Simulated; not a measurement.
## Random alloy of the monoclinic HfO2 with Si on Hf sites line, x = 0.1562 (96 atoms): from LDA to hybrid functionals

Wanted: a ladder of functionals for random alloy of the monoclinic HfO2 with Si on Hf sites line, x = 0.1562 (96 atoms) at one geometry.

Program: an electronic-structure code. Level of theory: Kohn-Sham DFT, PBE, PAW (set soft_2), plane waves. Results are calculated unless marked as measured.

### Step 1. The starting structure

The cell holds 96 atoms: 27 Hf, 5 Si and 64 O. Cell: a = 10.168 Å, b = 10.267 Å, c = 10.524 Å, α = 90.0°, β = 99.6°, γ = 90.0°. It derives from HfO2 (monoclinic HfO2 with Si on Hf sites) and SiO2, repeated 2×2×2. Monoclinic HfO2 with Si on Hf sites: 96 atoms, 5 of 32 Hf sites given to Si at random, cell and internal coordinates interpolated linearly between the end members (Vegard's rule); not relaxed, displaced by a Gaussian of 0.02 Å. Lattice constants are starting values near those of PBE.

Limits known from the start: The host structure and its lattice constant were typed by rule, without a check against the phase diagram. Only the Γ point is sampled, in a cell whose shortest periodic width is 10 Å. No spin–orbit coupling is included, so levels derived from the heavy atoms are approximate.

### Step 2. Plane-wave single point

The first run fixes the reference, at a cutoff of 420 eV.

Contents of input.yaml:

```yaml
crystal:
  lattice:
    - [10.16774, 0.0, 0.0]
    - [0.0, 10.26665, 0.0]
    - [-1.75504, 0.0, 10.37644]
  atoms:
    - { symbol: Hf, position: [0.14077, 0.01866, 0.10298] }
    - { symbol: Si, position: [0.35937, 0.27154, 0.14156] }
    - { symbol: Hf, position: [0.36579, 0.47867, 0.39661] }
    - { symbol: Hf, position: [0.13657, 0.233, 0.35003] }
    - { symbol: O, position: [0.03674, 0.16525, 0.17569] }
    - { symbol: O, position: [0.46054, 0.41566, 0.07481] }
    - { symbol: O, position: [0.46272, 0.33514, 0.32438] }
    - { symbol: O, position: [0.03942, 0.08576, 0.42447] }
    - { symbol: O, position: [0.22623, 0.37767, 0.23976] }
    - { symbol: O, position: [0.27384, 0.12848, 0.01102] }
    - { symbol: O, position: [0.27391, 0.12023, 0.25868] }
    - { symbol: O, position: [0.22283, 0.36969, 0.48998] }
    - { symbol: Si, position: [0.1361, 0.02031, 0.6072] }
    - { symbol: Hf, position: [0.36341, 0.26948, 0.64429] }
    - { symbol: Hf, position: [0.3608, 0.48345, 0.8961] }
    - { symbol: Hf, position: [0.1372, 0.23052, 0.85805] }
    - { symbol: O, position: [0.03734, 0.1672, 0.67408] }
    - { symbol: O, position: [0.46219, 0.41377, 0.57583] }
    - { symbol: O, position: [0.46287, 0.33514, 0.82812] }
    - { symbol: O, position: [0.03913, 0.08456, 0.92521] }
    - { symbol: O, position: [0.22319, 0.38144, 0.74099] }
    - { symbol: O, position: [0.27489, 0.12995, 0.50985] }
    - { symbol: O, position: [0.27845, 0.12396, 0.76421] }
    - { symbol: O, position: [0.22159, 0.36819, 0.98903] }
    - { symbol: Hf, position: [0.13817, 0.52156, 0.10461] }
    - { symbol: Hf, position: [0.35855, 0.76925, 0.1476] }
    - { symbol: Hf, position: [0.36263, 0.98163, 0.39557] }
    - { symbol: Hf, position: [0.13749, 0.73051, 0.35479] }
    - { symbol: O, position: [0.03717, 0.66623, 0.17221] }
    - { symbol: O, position: [0.46412, 0.91624, 0.07868] }
    - { symbol: O, position: [0.46523, 0.83436, 0.32578] }
    - { symbol: O, position: [0.03577, 0.58482, 0.42365] }
    - { symbol: O, position: [0.22362, 0.87908, 0.2388] }
    - { symbol: O, position: [0.27728, 0.62813, 0.01236] }
    - { symbol: O, position: [0.27593, 0.62216, 0.25789] }
    - { symbol: O, position: [0.22452, 0.87244, 0.48816] }
    - { symbol: Hf, position: [0.13677, 0.51991, 0.60135] }
    - { symbol: Hf, position: [0.36258, 0.7715, 0.64434] }
    - { symbol: Hf, position: [0.36293, 0.97759, 0.89593] }
    - { symbol: Si, position: [0.13471, 0.73233, 0.85479] }
    - { symbol: O, position: [0.03738, 0.66449, 0.67596] }
    - { symbol: O, position: [0.46728, 0.91238, 0.57888] }
    - { symbol: O, position: [0.4658, 0.83466, 0.82419] }
    - { symbol: O, position: [0.0385, 0.58365, 0.92234] }
    - { symbol: O, position: [0.22234, 0.88007, 0.74153] }
    - { symbol: O, position: [0.27389, 0.63001, 0.50779] }
    - { symbol: O, position: [0.27702, 0.62109, 0.75964] }
    - { symbol: O, position: [0.22455, 0.87269, 0.99145] }
    - { symbol: Hf, position: [0.63882, 0.02012, 0.10415] }
    - { symbol: Hf, position: [0.86369, 0.2703, 0.14732] }
    - { symbol: Hf, position: [0.86199, 0.47541, 0.398] }
    - { symbol: Hf, position: [0.64202, 0.23101, 0.35381] }
    - { symbol: O, position: [0.53674, 0.16577, 0.17353] }
    - { symbol: O, position: [0.96046, 0.41499, 0.07458] }
    - { symbol: O, position: [0.96365, 0.33342, 0.32745] }
    - { symbol: O, position: [0.53673, 0.08592, 0.42391] }
    - { symbol: O, position: [0.72859, 0.37531, 0.23875] }
    - { symbol: O, position: [0.77719, 0.13393, 0.00952] }
    - { symbol: O, position: [0.77603, 0.12056, 0.26257] }
    - { symbol: O, position: [0.72383, 0.37232, 0.48938] }
    - { symbol: Hf, position: [0.63541, 0.02046, 0.60497] }
    - { symbol: Hf, position: [0.86459, 0.26963, 0.64481] }
    - { symbol: Hf, position: [0.86345, 0.48062, 0.89654] }
    - { symbol: Hf, position: [0.63773, 0.23241, 0.85471] }
    - { symbol: O, position: [0.54097, 0.16816, 0.67477] }
    - { symbol: O, position: [0.95994, 0.41717, 0.57731] }
    - { symbol: O, position: [0.96446, 0.33603, 0.82573] }
    - { symbol: O, position: [0.53927, 0.0829, 0.92727] }
    - { symbol: O, position: [0.72133, 0.37557, 0.73682] }
    - { symbol: O, position: [0.7744, 0.12682, 0.51377] }
    - { symbol: O, position: [0.77523, 0.11838, 0.76215] }
    - { symbol: O, position: [0.72364, 0.36859, 0.99169] }
    - { symbol: Hf, position: [0.63944, 0.519, 0.10671] }
    - { symbol: Hf, position: [0.86267, 0.773, 0.14697] }
    - { symbol: Hf, position: [0.86491, 0.98036, 0.39365] }
    - { symbol: Hf, position: [0.6425, 0.72909, 0.35362] }
    - { symbol: O, position: [0.5357, 0.6656, 0.17397] }
    - { symbol: O, position: [0.96399, 0.91729, 0.07995] }
    [... 12 atom lines left out ...]
    - { symbol: O, position: [0.9649, 0.83701, 0.82796] }
    - { symbol: O, position: [0.53845, 0.58229, 0.92183] }
    - { symbol: O, position: [0.72158, 0.8814, 0.73951] }
    - { symbol: O, position: [0.77811, 0.62748, 0.50916] }
    - { symbol: O, position: [0.77571, 0.6228, 0.76012] }
    - { symbol: O, position: [0.72497, 0.87103, 0.99034] }
kpoints:
  mp_grid: { grid: [1, 1, 1] }
hamiltonian:
  xc: pbe
scf:
  occupations: { method: fixed }
output:
  forces: true
  stress: true
  populations: true
  dos:
    method: { smearing: { sigma: 0.08 } }
    de: 0.1
    projected: { site_lists: { Hf: [Hf], O: [O], Si: [Si] } }
  eigenvalues: true
  write_density: true
  write_potential: true
  volumetric_format: npy
```

Launch:

```sh
> dft run input.yaml --threads 4 --pin off --max-ram 8192MiB --backend cpu --events-out ev --progress --plain --runs-dir out
```

Numbers of over 12 decimals in the logs are rounded to 6 here.

Log:

```text
Engine: dft, x86_64-unknown-linux-gnu
Pseudopotentials: kind: paw
Pseudopotential: Hf, paw, valence charge 26, recommended cutoff 420 eV (normal), Hf.paw
Pseudopotential: Si, paw, valence charge 4, recommended cutoff 420 eV (normal), Si.paw
Pseudopotential: O, paw, valence charge 6, recommended cutoff 420 eV (normal), O.paw
Functional definition: PBE
  parameter kappa = 0.804
  parameter beta = 0.066725
  exchange = pbe_x(kappa = kappa, mu = beta*pi^2/3)
  correlation = pbe_c(beta = beta)
Crystal: 96 atoms, lattice volume = 1083.182 Å³
Basis set: ecut = 420 eV, 21183 PW (Γ), exchange–correlation on 144×144×144 points (8 copies of the dense FFT grid, shifted against one another)
Bands: 664, of which v1, the nominal top of the filled ones, is band 553 counted from 1 (552 counted from 0)
Symmetry: 1 space group operations
Space group: P1 (ITA 1), of the structure as read, at distance tolerance 1.0e-4 Å
k-points: 1
Non-local potential: Hf, projectors of the file, l = 0: 3, l = 1: 2, l = 2: 2, l = 3: 3
Non-local potential: Si, projectors of the file, l = 0: 2, l = 1: 2, l = 2: 2
Non-local potential: O, projectors of the file, l = 0: 2, l = 1: 2, l = 2: 1
PAW form: soft (Blöchl's): semilocal exchange-correlation on the pseudo side does not see the compensation charge
PAW one-centre angular grid: Hf, 590 points (default); XC on 64 Gauss nodes
PAW one-centre angular grid: Si, 110 points (default); XC on 64 Gauss nodes
PAW one-centre angular grid: O, 110 points (default); XC on 64 Gauss nodes
Initial density: superposition of atomic densities (neutral atoms: chi_scale 0, normalization atom), corrected by the library's trained network
Initial wavefunctions: pseudopotential atomic-orbital guess
Functional: x = pbe(κ = 0.804, μ = 0.219515), c = pbe(β = 0.066725)
SCF iter   1: F=—  HF=-464111.515168 eV  |F-HF|=—  |Δ(HF+E_count)|=         —  Δρ=4.66e-3  dr2=3.45e-1  ethr=1.77e-3  ⟨swp⟩=5.0  Hψ=1846  notcnv=0  defer=109
preconditioner: auto → Resta (q_TF=auto, 2.738 Å⁻¹)  ε∞=5.3  [insulator: Δε(μ)=2.321 eV  Ē_g=17.584 eV  n_scr=382 (ndim 8)  ℏωp=36.6 eV  f_vac=0.066  ε∞_Penn≈5.3]
SCF iter   2: F=—  HF=-464111.465704 eV  |F-HF|=—  |Δ(HF+E_count)|=   4.95e-2  Δρ=2.47e-3  dr2=7.88e-2  ethr=3.12e-5  ⟨swp⟩=2.0  Hψ=1173  notcnv=0  defer=109
SCF iter   3: F=—  HF=-464111.455779 eV  |F-HF|=—  |Δ(HF+E_count)|=   9.93e-3  Δρ=1.09e-3  dr2=1.65e-2  ethr=7.12e-6  ⟨swp⟩=3.0  Hψ=1005  notcnv=0  defer=109
SCF iter   4: F=—  HF=-464111.452920 eV  |F-HF|=—  |Δ(HF+E_count)|=   2.86e-3  Δρ=3.18e-4  dr2=1.20e-3  ethr=1.49e-6  ⟨swp⟩=2.0  Hψ=1004  notcnv=0  defer=109
SCF iter   5: F=—  HF=-464111.452919 eV  |F-HF|=—  |Δ(HF+E_count)|=   8.15e-7  Δρ=2.08e-4  dr2=4.10e-4  ethr=1.09e-7  ⟨swp⟩=2.0  Hψ=1003  notcnv=0  defer=106
SCF iter   6: F=—  HF=-464111.452818 eV  |F-HF|=—  |Δ(HF+E_count)|=   1.02e-4  Δρ=5.27e-5  dr2=2.75e-5  ethr=3.71e-8  ⟨swp⟩=2.0  Hψ=1003  notcnv=0  defer=106
SCF iter   7: F=—  HF=-464111.454519 eV  |F-HF|=—  |Δ(HF+E_count)|=   1.70e-3  Δρ=2.35e-5  dr2=5.76e-6  ethr=2.48e-9  ⟨swp⟩=2.0  Hψ=1217  notcnv=0  defer=106
SCF iter   8: F=—  HF=-464111.454521 eV  |F-HF|=—  |Δ(HF+E_count)|=   2.32e-6  Δρ=1.38e-5  dr2=1.92e-6  ethr=5.21e-10  ⟨swp⟩=2.0  Hψ=1003  notcnv=0  defer=106
SCF iter   9: F=—  HF=-464111.454521 eV  |F-HF|=—  |Δ(HF+E_count)|=   1.50e-8  Δρ=3.03e-6  dr2=1.20e-7  ethr=1.73e-10  ⟨swp⟩=2.0  Hψ=1109  notcnv=0  defer=106
SCF iter  10: F=-464111.454521 eV  HF=-464111.454521 eV  |F-HF|=1.78e-8  |Δ(HF+E_count)|=   7.85e-8  Δρ=2.27e-6  dr2=4.99e-8  ethr=9.04e-12  ⟨swp⟩=16.0  Hψ=5445  notcnv=0
SCF 1 converged in 10 iterations: F = -464111.454521 eV  dr2 = 4.99e-8
  greatest PAW one-centre occupation: 0.999 electrons in one spin orbital (limit 2), on the Hf atom at site 3 (counted from 0), in its partial waves of l = 0
SCF converged after 10 iterations
Free energy (F): -464111.454521 eV
Harris-Foulkes:  -464111.454521 eV  (|F-HF|=1.78e-8)
Internal energy: -464111.454521 eV  (E = F + TS)
E sigma→0 (E₀):  -464111.454521 eV
Fermi energy:    13.163557 eV
--- Per-component energies (eV) ---
  E_band       = -385.240569
  E_kinetic    = 22841.924167
  E_local      = -183505.960227  (includes V_loc(G=0)·N_el)
  E_nonlocal   = -30375.858954
  E_hartree    = 83988.156093
  E_xc         = -13108.966701
  E_vxc        = -13463.218540  (∫ρ·V_xc dr)
  E_paw        = -199730.497967  (= ΣΔE_a)
  E_vpaw       = 36141.379236  (= ΣTr[D̂ρ^β])
  E_aug_tail   = 0.158440  (compensation charges beyond the density's cutoff)
  E_ewald      = -144220.409372
  E_smearing   = -0.000000  (= −TS)
  E_closure    = -0.000000  (closes the sum)
  Σ components = -464111.454521   (vs F -464111.454521, Δ=0.00e0)
--- Forces (eV/Å), atoms counted from 1 ---
  atom   1  Hf    -0.57719601     0.62795889     0.76871031
  atom   2  Si     1.76377975     0.55555573     1.09251110
  atom   3  Hf    -1.03330951     0.07450109    -0.65422374
  atom   4  Hf     0.94312425    -0.68387496     0.92054292
  atom   5  O     -0.44066445    -0.09977854    -0.55425477
  atom   6  O     -1.38417161    -2.12299754     1.51191397
  atom   7  O      0.18645162    -1.11608929    -1.60533165
  atom   8  O     -0.15791613    -1.10792347     1.58577569
  atom   9  O      0.77657063    -0.64098062    -1.30778073
  atom  10  O      1.18473824     1.68250127     1.39128570
  atom  11  O      1.16065035     0.86995772    -0.67871106
  atom  12  O      0.18977594     0.44085870    -0.07778904
  atom  13  Si    -1.84260028     0.70210248    -1.20198329
  atom  14  Hf    -0.93659414    -0.20062421     0.93082360
[...]
atom  95  O     -0.38335433    -0.59506256    -0.56024032
  atom  96  O      1.10636145     1.12566011    -0.98543148
  max |Σ_I F_I| component: 1.33e-4 eV/Å
--- Stress (GPa, compression-positive) ---
        3.013516       0.270209       0.849425
        0.270209       2.730216       0.087800
        0.849425       0.087800       4.213003
  P = ⅓ Tr σ = 3.3189 GPa (33.189 kbar)
--- Band table (eV) ---
  k-point 0: bands = ["-47.2273", "-47.2123", "-47.1932", "-47.1809", [... 648 levels ...], "21.4070", "21.4456", "21.5210", "21.5713", "21.6047", "21.6672", "21.6917", "21.7132", "21.7478", "21.7808", "21.8225", "21.9180"]
--- Löwdin populations: 96 sites ---
  site symbol       q [e]
     0     Hf     24.5832
     1     Si      2.6019
     2     Hf     24.5828
[...]
95      O      6.6773
  spilling = 0.002970 (of n_electrons = 1106.000000)
```

The job ended after 20 s (4 threads of INTEL XEON PLATINUM 8581C at 2.10GHz (Emerald Rapids), shared host; peak memory 2.1 GiB).

In the SCF lines HF is the Harris–Foulkes energy and dr2 the Hartree energy of the density residual, in eV; the loop may stop once dr2 is under the threshold and the program's other checks hold. Hψ counts applications of the Hamiltonian.

The run gave:

- free energy: -464111.4545 eV
- free energy per atom: -4834.4943 eV/atom
- SCF cycles: 10
- pressure: 3.319 GPa
- r.m.s. force component: 0.8943 eV/Å
- longest force: 3.579 eV/Å
- Fermi energy: 13.16 eV
- gap (highest filled to lowest empty level): 2.135 eV
- spilling of the projection: 0.00297

The r.m.s. force component of 0.89 eV/Å and the pressure of 3.3 GPa set the scale for the differences below.

[end of part 1 of 3]

[Logs are printed without paths, hosts, clocks, repeated set-up lines and the standing remarks that a program may print on its own settings, such as how far it seeks lower states.]

[Hosts, paths, dates, database ids (printed as entryN), source tags and the programs' standing remarks are cut or masked in the printed files.]
